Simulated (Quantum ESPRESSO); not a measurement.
**Si3Ge (Pm-3m): what goes wrong in a phonon run**

Aim: a sound run on Si3Ge (Pm-3m), then inputs with one fault each.

Method: DFT LDA, scalar-relativistic, plane waves, PseudoDojo norm-conserving pseudopotentials, in Quantum ESPRESSO 7.5.

The structure was built from a prototype and need not be the compound's stable phase.

## Step 1: Set-up

It takes space group Pm-3m (No. 221, cubic). The conventional cell has a = 3.923 Å, b = 3.923 Å, c = 3.923 Å, α = 90.00°, β = 90.00°, γ = 90.00°. Ge has 12 Si at 2.77 Å nearest. Nearest to Si lie 4 Ge at 2.77 Å and 8 Si at 2.77 Å. Farther neighbours are not listed.

Structure file:

```cif
data_structure
_symmetry_space_group_name_H-M 'Pm-3m'
_symmetry_Int_Tables_number 221
_cell_length_a 3.9229
_cell_length_b 3.9229
_cell_length_c 3.9229
_cell_angle_alpha 90.000
_cell_angle_beta 90.000
_cell_angle_gamma 90.000
_cell_volume 60.37
loop_
_atom_site_label
_atom_site_type_symbol
_atom_site_symmetry_multiplicity
_atom_site_Wyckoff_symbol
_atom_site_fract_x
_atom_site_fract_y
_atom_site_fract_z
_atom_site_occupancy
Ge1 Ge 1 a 0.00000 0.00000 0.00000 1
Si1 Si 3 c 0.00000 0.50000 0.50000 1
```

## Step 2: Self-consistent run for the response

Perturbation theory inherits every error of the wavefunctions, so the threshold is set near the limit of the arithmetic. Occupations are smeared.

scf.in reads:

```
&control
   calculation = 'scf'
   prefix = 'x'
   outdir = './tmp'
   pseudo_dir = './pseudo'
   tprnfor = .true.
   tstress = .true.
/
&system
   ibrav = 1
   celldm(1) = 7.41325692
   nat = 4
   ntyp = 2
   ecutwfc = 70.0
   occupations = 'smearing'
   smearing = 'mv'
   degauss = 0.02
/
&electrons
   conv_thr = 1.0d-12
   mixing_beta = 0.7
   electron_maxstep = 100
/
ATOMIC_SPECIES
 Ge     72.6300  Ge.upf
 Si     28.0850  Si.upf
ATOMIC_POSITIONS crystal
 Ge     0.000000000   0.000000000   0.000000000
 Si     0.000000000   0.500000000   0.500000000
 Si     0.500000000   0.000000000   0.500000000
 Si     0.500000000   0.500000000   0.000000000
K_POINTS automatic
 8 8 8 0 0 0
```

Launch:

```
$ OMP_NUM_THREADS=1 mpirun -n 4 pw.x -nk 4 -in scf.in > scf.out
```

The log of the run:

```text
[banners, grids, parts of the stress and lines that vanish by symmetry left out]
Program PWSCF v.7.5
     bravais-lattice index     =            1
     lattice parameter (alat)  =       7.4133  a.u.
[...]
kinetic-energy cutoff     =      70.0000  Ry
     charge density cutoff     =     280.0000  Ry
     scf convergence threshold =      1.0E-12
[...]
Exchange-correlation= SLA  PW   NOGX NOGC
                           (   1   4   0   0   0   0   0)
[...]
48 Sym. Ops., with inversion, found
[...]
number of k points=    35  Marzari-Vanderbilt smearing, width (Ry)=  0.0200
[...]
c_bands:  1 eigenvalues not converged
[...]
End of self-consistent calculation
[...]
the Fermi energy is    11.5534 ev
!    total energy              =    -203.89916599 Ry
[...]
convergence has been achieved in  10 iterations
[...]
atom    1 type  1   force =     0.00000000    0.00000000    0.00000000
     atom    2 type  2   force =     0.00000000    0.00000000    0.00000000
     atom    3 type  2   force =     0.00000000    0.00000000    0.00000000
     atom    4 type  2   force =     0.00000000    0.00000000    0.00000000
     Total force =     0.000000     Total SCF correction =     0.000000
[...]
total   stress  (Ry/bohr**3)                   (kbar)     P=       -0.22
[...]
XML data file, charge density, pseudopotentials, collected wavefunctions

   JOB DONE.
```

Wall time 9.8 s (4 MPI ranks of Arm Neoverse V2, shared host); 39 s of CPU time.

This step gave:

```
volume per atom   : 15.09 Å³
pressure          : -0.02200 GPa
gap on the k-mesh : 0 eV
```

The cell stands at -0.022 GPa, close enough for phonons.

## Step 3: Linear response at Γ

At q = 0 one unit cell holds all displacements; symmetry groups them into irreducible representations that are solved one by one. With smeared occupations no response to a homogeneous field can be asked.

ph.in reads:

```
phonons
&inputph
   prefix = 'x'
   outdir = './tmp'
   fildyn = 'g.dyn'
   tr2_ph = 1.0d-18
   alpha_mix(1) = 0.4
   nmix_ph = 8
/
0.000000000000 0.000000000000 0.000000000000
```

Launch:

```
$ OMP_NUM_THREADS=1 mpirun -n 4 ph.x -nk 4 -in ph.in > ph.out
```

The log of the run:

```text
[banners, grids, parts of the stress and lines that vanish by symmetry left out]
[banner, memory and clock lines left out]
Program PHONON v.7.5

     ./tmp/x.save/

     IMPORTANT: XC functional enforced from input :
     Exchange-correlation= PW
                           (   1   4   0   0   0   0   0)
     Any further DFT definition will be discarded
     Please, verify this is what you really want

     G-vector sticks info

     Reading collected, re-writing distributed wavefunctions in ./tmp/

     Number and degeneracy of irreps per q-point
       N         xq(1)         xq(2)         xq(3)   N irreps
       1   0.000000000   0.000000000   0.000000000       4
        3   3   3   3

     Calculation of q =    0.0000000   0.0000000   0.0000000

     phonons

     bravais-lattice index     =            1
     lattice parameter (alat)  =       7.4133  a.u.
     unit-cell volume          =     407.4058 (a.u.)^3
     number of atoms/cell      =            4
     number of atomic types    =            2
     kinetic-energy cut-off    =      70.0000  Ry
     charge density cut-off    =     280.0000  Ry
     convergence threshold     =      1.0E-18
     beta                      =       0.4000
     number of iterations used =            8
     Exchange-correlation= PW
                           (   1   4   0   0   0   0   0)

     celldm(1)=    7.41326  celldm(2)=    0.00000  celldm(3)=    0.00000
     celldm(4)=    0.00000  celldm(5)=    0.00000  celldm(6)=    0.00000

     crystal axes: (cart. coord. in units of alat)
               a(1) = (  1.0000  0.0000  0.0000 )
               a(2) = (  0.0000  1.0000  0.0000 )
               a(3) = (  0.0000  0.0000  1.0000 )

     reciprocal axes: (cart. coord. in units 2 pi/alat)
               b(1) = (  1.0000  0.0000  0.0000 )
               b(2) = (  0.0000  1.0000  0.0000 )
               b(3) = (  0.0000  0.0000  1.0000 )

     Atoms inside the unit cell:

     Cartesian axes

     site n.  atom      mass           positions (alat units)
        1  Ge     72.6300   tau(    1) = (    0.00000    0.00000    0.00000  )
        2  Si     28.0850   tau(    2) = (    0.00000    0.50000    0.50000  )
        3  Si     28.0850   tau(    3) = (    0.50000    0.00000    0.50000  )
        4  Si     28.0850   tau(    4) = (    0.50000    0.50000    0.00000  )

     Computing dynamical matrix for
                    q = (   0.0000000   0.0000000   0.0000000 )

     49 Sym.Ops. (with q -> -q+G )

     G cutoff =  389.7772  (  32231 G-vectors)     FFT grid: ( 40, 40, 40)

     number of k points=    35  Marzari-Vanderbilt smearing, width (Ry)=  0.0200
                       cart. coord. in units 2pi/alat
        k(    1) = (   0.0000000   0.0000000   0.0000000), wk =   0.0039062
        k(    2) = (   0.0000000   0.0000000   0.1250000), wk =   0.0234375
        k(    3) = (   0.0000000   0.0000000   0.2500000), wk =   0.0234375
        [... further k-points left out ...]

     PseudoPot. # 1 for Ge read from file:
     ./pseudo/Ge.upf
     Pseudo is Norm-conserving + core correction, Zval = 14.0
     Using radial grid of 1524 points,  6 beta functions with:
                l(1) =   0
                l(2) =   0
                l(3) =   1
                l(4) =   1
                l(5) =   2
                l(6) =   2

     PseudoPot. # 2 for Si read from file:
     ./pseudo/Si.upf
     Pseudo is Norm-conserving + core correction, Zval =  4.0
     Using radial grid of 1510 points,  6 beta functions with:
                l(1) =   0
                l(2) =   0
                l(3) =   1
                l(4) =   1
                l(5) =   2
                l(6) =   2

     Mode symmetry, O_h (m-3m)  point group:

     Atomic displacements:
     There are    4 irreducible representations

     Representation     1      3 modes -  To be done

     Representation     2      3 modes -  To be done

     Representation     3      3 modes -  To be done

     Representation     4      3 modes -  To be done

     Alpha used in Ewald sum =   2.7000

     Representation #   1 modes #   1   2   3

     Self-consistent Calculation
      iter #   1   av.it.:   5.6
      thresh= 1.000E-02 alpha_mix =  0.400 |ddv_scf|^2 =  1.786E-07
      iter #   2   av.it.:  14.2
      thresh= 4.227E-05 alpha_mix =  0.400 |ddv_scf|^2 =  2.497E-09
      iter #   3   av.it.:  14.9
      thresh= 4.997E-06 alpha_mix =  0.400 |ddv_scf|^2 =  2.050E-10
      iter #   4   av.it.:  14.8
      thresh= 1.432E-06 alpha_mix =  0.400 |ddv_scf|^2 =  1.973E-11
      iter #   5   av.it.:  14.6
      thresh= 4.442E-07 alpha_mix =  0.400 |ddv_scf|^2 =  2.002E-13
      iter #   6   av.it.:  15.1
      thresh= 4.474E-08 alpha_mix =  0.400 |ddv_scf|^2 =  1.382E-14
      iter #   7   av.it.:  15.5
      thresh= 1.176E-08 alpha_mix =  0.400 |ddv_scf|^2 =  2.695E-16
      iter #   8   av.it.:  15.2
      thresh= 1.642E-09 alpha_mix =  0.400 |ddv_scf|^2 =  4.095E-18
      iter #   9   av.it.:  14.6
      thresh= 2.024E-10 alpha_mix =  0.400 |ddv_scf|^2 =  2.936E-19

     End of self-consistent calculation

     Convergence has been achieved

     Representation #   2 modes #   4   5   6

     Self-consistent Calculation
      iter #   1   av.it.:   4.2
      thresh= 1.000E-02 alpha_mix =  0.400 |ddv_scf|^2 =  4.262E-08
      iter #   2   av.it.:  13.9
      thresh= 2.064E-05 alpha_mix =  0.400 |ddv_scf|^2 =  9.110E-10
      iter #   3   av.it.:  14.7
      thresh= 3.018E-06 alpha_mix =  0.400 |ddv_scf|^2 =  1.576E-10
      iter #   4   av.it.:  14.0
      thresh= 1.255E-06 alpha_mix =  0.400 |ddv_scf|^2 =  1.480E-11
      iter #   5   av.it.:  14.8
      thresh= 3.846E-07 alpha_mix =  0.400 |ddv_scf|^2 =  6.844E-14
[...]
End of self-consistent calculation

     Convergence has been achieved

     Representation #   3 modes #   7   8   9

     Self-consistent Calculation
[...]
End of self-consistent calculation

     Convergence has been achieved

     Representation #   4 modes #  10  11  12

     Self-consistent Calculation
[...]
iter #   2   av.it.:  13.6
      thresh= 6.884E-06 alpha_mix =  0.400 |ddv_scf|^2 =  7.907E-10
      iter #   3   av.it.:  14.1
      thresh= 2.812E-06 alpha_mix =  0.400 |ddv_scf|^2 =  4.421E-11
      iter #   4   av.it.:  14.3
      thresh= 6.649E-07 alpha_mix =  0.400 |ddv_scf|^2 =  5.166E-14
      iter #   5   av.it.:  14.7
      thresh= 2.273E-08 alpha_mix =  0.400 |ddv_scf|^2 =  1.143E-14
      iter #   6   av.it.:  15.3
      thresh= 1.069E-08 alpha_mix =  0.400 |ddv_scf|^2 =  1.708E-17
      iter #   7   av.it.:  15.4
      thresh= 4.133E-10 alpha_mix =  0.400 |ddv_scf|^2 =  2.264E-18
      iter #   8   av.it.:  15.8
      thresh= 1.505E-10 alpha_mix =  0.400 |ddv_scf|^2 =  1.172E-20

     End of self-consistent calculation

     Convergence has been achieved

     Number of q in the star =    1
     List of q in the star:
          1   0.000000000   0.000000000   0.000000000

     Diagonalizing the dynamical matrix

     q = (    0.000000000   0.000000000   0.000000000 )

 **************************************************************************
     freq (    1) =      -4.031469 [THz] =    -134.475326 [cm-1]
     freq (    2) =      -4.031469 [THz] =    -134.475326 [cm-1]
     freq (    3) =      -4.031469 [THz] =    -134.475326 [cm-1]
     freq (    4) =      -2.858824 [THz] =     -95.360102 [cm-1]
     freq (    5) =      -2.858824 [THz] =     -95.360102 [cm-1]
     freq (    6) =      -2.858824 [THz] =     -95.360102 [cm-1]
     freq (    7) =       0.037159 [THz] =       1.239479 [cm-1]
     freq (    8) =       0.037159 [THz] =       1.239479 [cm-1]
     freq (    9) =       0.037159 [THz] =       1.239479 [cm-1]
     freq (   10) =       5.025678 [THz] =     167.638580 [cm-1]
     freq (   11) =       5.025678 [THz] =     167.638580 [cm-1]
     freq (   12) =       5.025678 [THz] =     167.638580 [cm-1]
 **************************************************************************

     Mode symmetry, O_h (m-3m)  point group:

     freq (   1-   3) =       -134.5  [cm-1]   --> T_1u G_15  G_4- I
     freq (   4-   6) =        -95.4  [cm-1]   --> T_2u G_25  G_5-
     freq (   7-   9) =          1.2  [cm-1]   --> T_1u G_15  G_4- I
     freq (  10-  12) =        167.6  [cm-1]   --> T_1u G_15  G_4- I
```

Wall time 4.9 min (4 MPI ranks).

Read from the output:

```
largest acoustic frequency at the zone centre before the sum rule : 1.24 cm⁻¹
highest optical zone-centre mode (no LO-TO term)                  : 167.6 cm⁻¹
lowest optical zone-centre mode                                   : -134.5 cm⁻¹
```

The acoustic modes at Γ come out as far as 1.2 cm⁻¹ from zero, where they should vanish, a small numerical error. The lowest optical mode is imaginary, 134i cm⁻¹, an instability at this level and on this k mesh.

## Step 4: Self-consistent run for the response: a cutoff far too low

Changes to scf.in since step 2:

```diff
@@ -13,3 +13,3 @@
    ntyp = 2
-   ecutwfc = 70.0
+   ecutwfc = 14.0
    occupations = 'smearing'
@@ -19,5 +19,5 @@
 &electrons
-   conv_thr = 1.0d-12
+   conv_thr = 1.0d-10
    mixing_beta = 0.7
-   electron_maxstep = 100
+   electron_maxstep = 60
 /
```

Launch:

```
$ OMP_NUM_THREADS=1 mpirun -n 4 pw.x -nk 4 -in scf.in > scf.out
```

The log of the run:

```text
[banners, grids, parts of the stress and lines that vanish by symmetry left out]
[banner, memory and clock lines left out]
Program PWSCF v.7.5

[...]
kinetic-energy cutoff     =      14.0000  Ry
     charge density cutoff     =      56.0000  Ry
     scf convergence threshold =      1.0E-10
[...]
Exchange-correlation= SLA  PW   NOGX NOGC
                           (   1   4   0   0   0   0   0)
[...]
48 Sym. Ops., with inversion, found
[...]
number of k points=    35  Marzari-Vanderbilt smearing, width (Ry)=  0.0200
[...]
End of self-consistent calculation
[...]
the Fermi energy is    11.1167 ev
!    total energy              =    -165.16410127 Ry
[...]
convergence has been achieved in  25 iterations
[...]
atom    1 type  1   force =     0.00000000    0.00000000    0.00000000
     atom    2 type  2   force =     0.00000000    0.00000000    0.00000000
     atom    3 type  2   force =     0.00000000    0.00000000    0.00000000
     atom    4 type  2   force =     0.00000000    0.00000000    0.00000000
     Total force =     0.000000     Total SCF correction =     0.000000
[...]
total   stress  (Ry/bohr**3)                   (kbar)     P=    -7205.34
[...]
XML data file, charge density, pseudopotentials, collected wavefunctions
```

Run time: 2.9 s. Hardware: 4 MPI ranks; 11 s of CPU time.

The run ended normally, but on settings that are not sound.

The fault: a cutoff far too low; the pressure is -720.5 GPa against -0.02200 GPa in the sound run.

The basis can't describe the potentials; the cutoff belongs at or above the value recommended for the files.

(Part 1 of 2 ends here.)

[Host names and launcher messages were left out of these logs when they were recorded.]

[Logs are printed without paths, hosts, clocks, repeated set-up lines and the standing remarks that a program may print on its own settings, such as how far it seeks lower states.]

[Hosts, paths, dates, database ids (printed as entryN), source tags and the programs' standing remarks are cut or masked in the printed files.]
